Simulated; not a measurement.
# BiB (4H polytype) (P6_3mc): the dielectric response by several routes

Aim: the electronic dielectric constant of BiB (4H polytype) (P6_3mc) by perturbation theory and the RPA step of G0W0.

Program: an electronic-structure code. Level of theory: linear response on PBE, plane waves, PAW. Results are calculated unless marked as measured.

The structure was built from a prototype and need not be the compound's stable phase.

In doubt: the program warns that the response may not be converged on this k-mesh (step 2), which bears on dielectric and field responses.

### Step 1. The structure

The structure is hexagonal, space group P6_3mc (No. 186). Conventional cell: a = 3.896 Å, b = 3.896 Å, c = 12.760 Å, α = 90.00°, β = 90.00°, γ = 120.00°. Nearest to B lie 4 Bi at 2.38 to 2.39 Å. Nearest to B lie 4 Bi at 2.39 to 2.40 Å. Bi has 4 B at 2.38 to 2.39 Å nearest. Bi has 4 B at 2.39 to 2.40 Å nearest. It derives from B1Bi1. Farther neighbours are not listed.

The structure was relaxed with PBE. The structure type comes from a generator and need not be one that this composition takes. The runs that relaxed it are not among those shown. Spin-orbit coupling is left out unless a step names it. The default PAW set here is soft_2. Its files were made with PBE.

### Step 2. Response to a homogeneous field

The response to a uniform field gives ε∞, a yardstick for the screening that GW builds on its mesh.

This step: dielectric response by perturbation theory, PBE, plane waves, PAW.

Contents of input.yaml:

```yaml
crystal:
  lattice:
    - [3.8956272968, 0.0, 0.0]
    - [-1.9478136484, 3.3737122027, 0.0]
    - [0.0, 0.0, 12.7602919113]
  atoms:
    - { symbol: B, position: [0.0, 0.0, 0.0004571309] }
    - { symbol: B, position: [0.3333333333, 0.6666666667, 0.2494352804] }
    - { symbol: B, position: [0.0, 0.0, 0.5004571309] }
    - { symbol: B, position: [0.6666666667, 0.3333333333, 0.7494352804] }
    - { symbol: Bi, position: [0.0, 0.0, 0.187221663] }
    - { symbol: Bi, position: [0.3333333333, 0.6666666667, 0.4378859257] }
    - { symbol: Bi, position: [0.0, 0.0, 0.687221663] }
    - { symbol: Bi, position: [0.6666666667, 0.3333333333, 0.9378859257] }
kpoints:
  mp_grid: { grid: [6, 6, 2] }
hamiltonian:
  xc: pbe
scf:
  occupations: { method: fixed }
dielectric: {}
```

Started as:

```
$ dft run input.yaml --threads 8 --pin off --max-ram 17510MiB --backend cpu --events-out ev --progress --plain --runs-dir out
```

Numbers of over 12 decimals in the logs are rounded to 6 here.

The log of the run:

```text
Engine: dft, aarch64-unknown-linux-gnu
Pseudopotentials: kind: paw
Pseudopotential: B, paw, valence charge 3, recommended cutoff 420 eV (normal), B.paw
Pseudopotential: Bi, paw, valence charge 15, recommended cutoff 420 eV (normal), Bi.paw
Functional definition: PBE
  parameter kappa = 0.804
  parameter beta = 0.066725
  exchange = pbe_x(kappa = kappa, mu = beta*pi^2/3)
  correlation = pbe_c(beta = beta)
Crystal: 8 atoms, lattice volume = 167.705 Å³
Basis set: ecut = 420 eV, 3319 PW (Γ), exchange–correlation on 54×54×180 points (8 copies of the dense FFT grid, shifted against one another)
Bands: 44, of which v1, the nominal top of the filled ones, is band 36 counted from 1 (35 counted from 0)
Symmetry: 12 space group operations
k-points: 26 of 72 (irreducible under 2 space group operations, time reversal used)
Non-local potential: B, projectors of the file, l = 0: 2, l = 1: 2, l = 2: 1
Non-local potential: Bi, projectors of the file, l = 0: 2, l = 1: 2, l = 2: 2, l = 3: 2
PAW form: soft (Blöchl's): semilocal exchange-correlation on the pseudo side does not see the compensation charge
PAW one-centre angular grid: B, 110 points (default); XC on 64 Gauss nodes
PAW one-centre angular grid: Bi, 590 points (default); XC on 64 Gauss nodes
Initial density: superposition of atomic densities (neutral atoms: chi_scale 0, normalization atom), corrected by the library's trained network
Initial wavefunctions: pseudopotential atomic-orbital guess
Functional: x = pbe(κ = 0.804, μ = 0.219515), c = pbe(β = 0.066725)
SCF iter   1: F=—  HF=-50203.413866 eV  |F-HF|=—  |Δ(HF+E_count)|=         —  Δρ=2.14e-3  dr2=1.03e-2  ethr=1.77e-3  ⟨swp⟩=5.0  Hψ=4263  notcnv=0  defer=148
preconditioner: auto → Resta (q_TF=auto, 2.370 Å⁻¹)  ε∞=2.8  [insulator: Δε(μ)=0.193 eV  Ē_g=18.021 eV  n_scr=38 (ndim 8)  ℏωp=24.3 eV  f_vac=0.008  ε∞_Penn≈2.8]
SCF iter   2: F=—  HF=-50203.412711 eV  |F-HF|=—  |Δ(HF+E_count)|=   1.16e-3  Δρ=9.68e-4  dr2=1.67e-3  ethr=1.43e-5  ⟨swp⟩=2.7  Hψ=2215  notcnv=0  defer=155
SCF iter   3: F=—  HF=-50203.413763 eV  |F-HF|=—  |Δ(HF+E_count)|=   1.05e-3  Δρ=3.57e-4  dr2=2.45e-4  ethr=2.31e-6  ⟨swp⟩=2.0  Hψ=1477  notcnv=0  defer=155
SCF iter   4: F=—  HF=-50203.414060 eV  |F-HF|=—  |Δ(HF+E_count)|=   2.98e-4  Δρ=7.81e-5  dr2=1.84e-5  ethr=3.40e-7  ⟨swp⟩=2.0  Hψ=1520  notcnv=0  defer=154
SCF iter   5: F=—  HF=-50203.414088 eV  |F-HF|=—  |Δ(HF+E_count)|=   2.75e-5  Δρ=3.15e-5  dr2=3.51e-6  ethr=2.55e-8  ⟨swp⟩=2.0  Hψ=1502  notcnv=0  defer=86
SCF iter   6: F=—  HF=-50203.414131 eV  |F-HF|=—  |Δ(HF+E_count)|=   4.32e-5  Δρ=1.23e-5  dr2=6.07e-7  ethr=4.88e-9  ⟨swp⟩=3.0  Hψ=1990  notcnv=0  defer=79
SCF iter   7: F=—  HF=-50203.414131 eV  |F-HF|=—  |Δ(HF+E_count)|=   1.84e-7  Δρ=3.13e-6  dr2=3.09e-8  ethr=8.43e-10  ⟨swp⟩=2.0  Hψ=1400  notcnv=0  defer=79
SCF iter   8: F=—  HF=-50203.414131 eV  |F-HF|=—  |Δ(HF+E_count)|=   3.44e-8  Δρ=9.66e-7  dr2=2.30e-9  ethr=4.29e-11  ⟨swp⟩=3.0  Hψ=2002  notcnv=0  defer=79
SCF iter   9: F=-50203.414131 eV  HF=-50203.414131 eV  |F-HF|=7.28e-11  |Δ(HF+E_count)|=   3.34e-9  Δρ=1.72e-7  dr2=7.19e-11  ethr=1.00e-12  ⟨swp⟩=9.8  Hψ=4507  notcnv=0
SCF 1 converged in 9 iterations: F = -50203.414131 eV  dr2 = 7.19e-11
  greatest PAW one-centre occupation: 0.987 electrons in one spin orbital (limit 2), on the Bi atom at site 7 (counted from 0), in its partial waves of l = 2
NSCF: frozen V_eff on 1 k-points
DFPT response loops at Γ: preconditioner auto → Resta (q_TF=auto, 2.370 Å⁻¹)  ε∞=17.9 (no band partly filled); β = 1.00, the filter's whole step (`scf.mixing.beta` (0.50) is not read by the response loops at its default; to damp them type it under 1.00, their step now; it binds the ground state too); Broyden in place of MSR1
── the response to a field inside a basis, on 18×18×6 k-points: an SCF that follows is theirs, and a resumed run solves both again ──
Bands: 37, of which v1, the nominal top of the filled ones, is band 36 counted from 1 (35 counted from 0)
k-points: 270 of 1944 (irreducible under 4 space group operations, time reversal used)
Initial density: handed on by an earlier stage of this run
Initial wavefunctions: pseudopotential atomic-orbital guess (no wavefunctions were taken with the density)
Eigensolver: Dense (270 Hₖ)
SCF iter   1: F=—  HF=-50203.298750 eV  |F-HF|=—  |Δ(HF+E_count)|=         —  Δρ=6.35e-4  dr2=5.69e-4  ethr=1.00e-1
preconditioner: auto → Resta (q_TF=auto, 2.370 Å⁻¹)  ε∞=3.1  [insulator: Δε(μ)=0.313 eV  Ē_g=16.711 eV  n_scr=38 (ndim 8)  ℏωp=24.3 eV  f_vac=0.009  ε∞_Penn≈3.1]
SCF iter   2: F=—  HF=-50203.298697 eV  |F-HF|=—  |Δ(HF+E_count)|=   5.30e-5  Δρ=3.52e-4  dr2=1.62e-4  ethr=7.90e-7
SCF iter   3: F=—  HF=-50203.298700 eV  |F-HF|=—  |Δ(HF+E_count)|=   3.30e-6  Δρ=5.43e-5  dr2=7.54e-6  ethr=2.25e-7
SCF iter   4: F=—  HF=-50203.298702 eV  |F-HF|=—  |Δ(HF+E_count)|=   1.31e-6  Δρ=1.61e-5  dr2=5.96e-7  ethr=1.05e-8
SCF iter   5: F=-50203.298702 eV  HF=-50203.298702 eV  |F-HF|=1.54e-8  |Δ(HF+E_count)|=   6.92e-7  Δρ=3.59e-6  dr2=3.14e-8  ethr=8.28e-10
SCF 1 converged in 5 iterations: F = -50203.298702 eV  dr2 = 3.14e-8
DFPT response loops at Γ: preconditioner auto → Resta (q_TF=auto, 2.370 Å⁻¹)  ε∞=13.8 (no band partly filled); β = 1.00, the filter's whole step (`scf.mixing.beta` (0.50) is not read by the response loops at its default; to damp them type it under 1.00, their step now; it binds the ground state too); Broyden in place of MSR1
WARN: field response: inside a basis, on 18×18×6 points, no mesh in reach settles it: take ε∞, Z* and everything formed from them with what they may err, as stated (eps_inf_uncertainty, zstar_uncertainty_e), and compare with field_mesh: kpoints on a denser kpoints.mp_grid
SCF converged after 9 iterations
Free energy (F): -50203.414131 eV
Harris-Foulkes:  -50203.414131 eV  (|F-HF|=7.28e-11)
Internal energy: -50203.414131 eV  (E = F + TS)
E sigma→0 (E₀):  -50203.414131 eV
Fermi energy:    10.392900 eV
--- Per-component energies (eV) ---
  E_band       = -369.928668
  E_kinetic    = 1390.438012
  E_local      = -6246.404839  (includes V_loc(G=0)·N_el)
  E_nonlocal   = 2289.112893
  E_hartree    = 2039.037717
  E_xc         = -722.293963
  E_vxc        = -716.179049  (∫ρ·V_xc dr)
  E_paw        = -42975.467873  (= ΣΔE_a)
  E_vpaw       = -1164.969138  (= ΣTr[D̂ρ^β])
  E_aug_tail   = -0.001783  (compensation charges beyond the density's cutoff)
  E_ewald      = -5977.834295
  E_smearing   = -0.000000  (= −TS)
  E_closure    = 0.000000  (closes the sum)
  Σ components = -50203.414131   (vs F -50203.414131, Δ=0.00e0)
--- Band table (eV; the first three rows and the last of 26) ---
  k-point 0: bands = [... 32 lower, 9.4281, 10.2815, 10.3929, 10.3929, 10.5808, 10.6243, 10.9215, 11.2807, ... 4 higher]
  k-point 1: bands = [... 32 lower, 10.0344, 10.0344, 10.0344, 10.0344, 10.6925, 10.6925, 11.5004, 11.5004, ... 4 higher]
  k-point 2: bands = [... 32 lower, 8.8438, 8.8558, 9.7097, 9.8827, 11.6455, 11.7225, 11.8566, 12.4120, ... 4 higher]
  k-point 25: bands = [... 32 lower, 7.1519, 7.1519, 8.2581, 8.2581, 12.0389, 12.0389, 12.5819, 12.5819, ... 4 higher]
--- Dielectric response (ions clamped): 3 representative field directions + reference, inside a basis on a mesh of 1944 k-points (Σ response iterations 18) ---
  ε∞ (high-frequency dielectric tensor):
       17.578489     0.000000     0.000000
        0.000000    17.578489     0.000000
        0.000000     0.000000    17.487579
  Born effective charges Z* (e; rows j = field, columns β = displacement):
    site 0:
        -1.02652    0.00000    0.00000
        -0.00000   -1.02652    0.00000
        -0.00000    0.00000   -1.21840
    site 1:
        -1.10221   -0.00000   -0.00000
        -0.00000   -1.10221    0.00000
         0.00000    0.00000   -1.05264
    site 2:
        -1.02652    0.00000   -0.00000
        -0.00000   -1.02652   -0.00000
         0.00000   -0.00000   -1.21840
    site 3:
        -1.10221    0.00000    0.00000
        -0.00000   -1.10221   -0.00000
        -0.00000   -0.00000   -1.05264
    site 4:
         1.10060    0.00000    0.00000
         0.00000    1.10060    0.00000
         0.00000   -0.00000    1.14891
    site 5:
         1.02813    0.00000    0.00000
         0.00000    1.02813   -0.00000
        -0.00000   -0.00000    1.12213
    site 6:
         1.10060   -0.00000    0.00000
         0.00000    1.10060   -0.00000
        -0.00000    0.00000    1.14891
    site 7:
         1.02813   -0.00000   -0.00000
        -0.00000    1.02813   -0.00000
        -0.00000    0.00000    1.12213
  Z* charge neutrality: 2.989e-2 e pre-enforcement
  solved inside a basis spanned on kpoints, on 18×18×6 k-points, which do not settle them: ε∞ is read to err by 9.5e-1, Z* by 7.8e-2 e (field_mesh: kpoints solves on kpoints); Z* is corrected for what the basis lacks
```

Run time: 91 s. Hardware: 8 threads of Arm Neoverse V2, shared host; peak memory 3.7 GiB; 11 min of CPU time.

The column dr2 measures how far the density is from self-consistency, as an energy; F and HF (Harris–Foulkes) agree once it is small.

Numbers from this step:

| Item | Value |
| --- | --- |
| stated error of ε∞ | 0.95 |

One over ε∞ averages 0.06, well under the quarter of exact exchange in PBE0, which by this rule of thumb may open the gap too far.

High-frequency dielectric tensor:

```
17.58  0.00  0.00
 0.00 17.58  0.00
 0.00  0.00 17.49
```

Born effective charge (e), principal values of the symmetric part by kind of site:

```
atom  atoms with these values    low  middle   high   mean
  B1                        2  -1.22   -1.03  -1.03  -1.09
  B2                        2  -1.10   -1.10  -1.05  -1.09
 Bi5                        2   1.10    1.10   1.15   1.12
 Bi6                        2   1.03    1.03   1.12   1.06
```

In full for B2:

```
-1.10  0.00  0.00
 0.00 -1.10  0.00
 0.00  0.00 -1.05
```

### Step 3. RPA screening from the G0W0 run

G0W0 replaces the xc potential by the self-energy, built once from these orbitals. Only a window of levels is corrected, while the sums run over the empty bands that the input names.

This step: G0W0 on PBE, plane waves, PAW.

Changes to input.yaml since step 2:

```diff
@@ -20,2 +20,7 @@
   occupations: { method: fixed }
-dielectric: {}
+gw:
+  n_empty_bands: 500
+  ecut_chi: 120.0
+  qp_bands: [v2, c2]
+  qp_kpoints: band_edges
+  screening: { model: contour_deformation }
```

The log of the run:

```text
[...]
Crystal: 8 atoms, lattice volume = 167.705 Å³
Basis set: ecut = 420 eV, 3319 PW (Γ)
Bands: 44, of which v1, the nominal top of the filled ones, is band 36 counted from 1 (35 counted from 0)
[... 1 set-up line left out ...]
[...]
k-points: 14 of 72
[...]
1    38     10.6925   -10.3097    -3.6775   -14.0337  0.7397    10.7391    10.7390  root
[...]
13    35      7.6884   -14.8741     1.6025   -12.8922  0.7199     7.2936     7.3091  root
    13    36      7.6884   -14.8741     1.6025   -12.8922  0.7199     7.2936     7.3091  root
    13    37     11.9053    -7.8678    -4.0149   -11.8182  0.7464    11.8411    11.8408  root
    13    38     11.9053    -7.8678    -4.0149   -11.8182  0.7464    11.8411    11.8408  root
[key lines of the parts left out:]
SCF converged after 7 iterations
Free energy (F): -50203.414146 eV
Fermi energy:    10.392892 eV
```

The job ended after 9.7 min (8 threads; peak memory 6.9 GiB).

Numbers from this step:

```
bands summed                                 : 536
RPA ε∞ on this mesh (eigenvalues)            : 103.5, 283.4, 283.4
plane waves in the screening matrix          : 515
G0W0 gap on the mesh                         : 0.4786 eV
k of the valence top                         : 0, 0, 0
k of the conduction bottom                   : 0, 0, 0
starting gap on the mesh                     : 0.1879 eV
least direct G0W0 gap on the computed points : 0.4786 eV
```

The gap on the mesh goes from 0.19 eV to 0.48 eV, a correction of +0.29 eV. Between the two edge states, bare exchange in place of the xc potential would open the gap by 4.18 eV, and correlation takes back 3.89 eV.

Mean over the mesh in bins of 0.25 1/Å. Table of static inverse dielectric function, diagonal by length of q+G:

```
length of q+G (Å⁻¹)  static inverse dielectric function, diagonal
               0.29                                         0.102
               0.54                                         0.158
               0.79                                         0.234
               1.03                                         0.311
               1.26                                         0.388
               1.50                                         0.460
               1.74                                         0.529
               1.99                                         0.593
               2.25                                         0.651
               2.50                                         0.700
               2.75                                         0.744
               3.01                                         0.783
               3.26                                         0.817
               3.51                                         0.849
               3.76                                         0.878
               4.00                                         0.902
               4.25                                         0.921
               4.50                                         0.937
               4.75                                         0.950
               5.00                                         0.960
               5.25                                         0.969
               5.49                                         0.975
```

### Step 4. The values together

Times are wall times on 8 threads of Arm Neoverse V2, shared host, good to a factor of about two.

```
                                          method                             mesh  ε∞, low  middle    high    mean     time
perturbation theory (local fields and xc kernel)  6×6×2 (response on 1944 points)    17.49   17.58   17.58   17.55     91 s
           RPA with local fields, on the GW mesh                            6×6×2   103.55  283.41  283.41  223.45  9.7 min
```

### Step 5. Results

* perturbation theory (local fields and xc kernel): 17.49, 17.58, 17.58
* RPA with local fields, on the GW mesh: 103.55, 283.41, 283.41

Mean Born effective charge: B1 -1.09, B2 -1.09, Bi5 1.12, Bi6 1.06 e. The RPA values on the 6×6×2 mesh average 12.73 times those of perturbation theory (means 223.45 and 17.55, which can hide unlike anisotropies). Without the xc kernel RPA should lie a little lower; it lies higher here. Perturbation theory sums its response on a denser mesh of its own, so the coarser sum of the GW run is the likely cause. Ions are clamped, so the lattice part of the static constant is not in these numbers.

[Paths, hosts, dates, memory and timing lines, banners, echoed tables and standing remarks are left out of the program output.]

[Logs are printed without paths, hosts, clocks, repeated set-up lines and the standing remarks that a program may print on its own settings, such as how far it seeks lower states.]

[Runs of the session that timed out or met a known fault of the program may be left out.]

[Cells called generated may have been cut or substituted from an entry of the Crystallography Open Database or the Materials Project.]

[Hosts, paths, dates, database ids (printed as entryN), source tags and the programs' standing remarks are cut or masked in the printed files.]
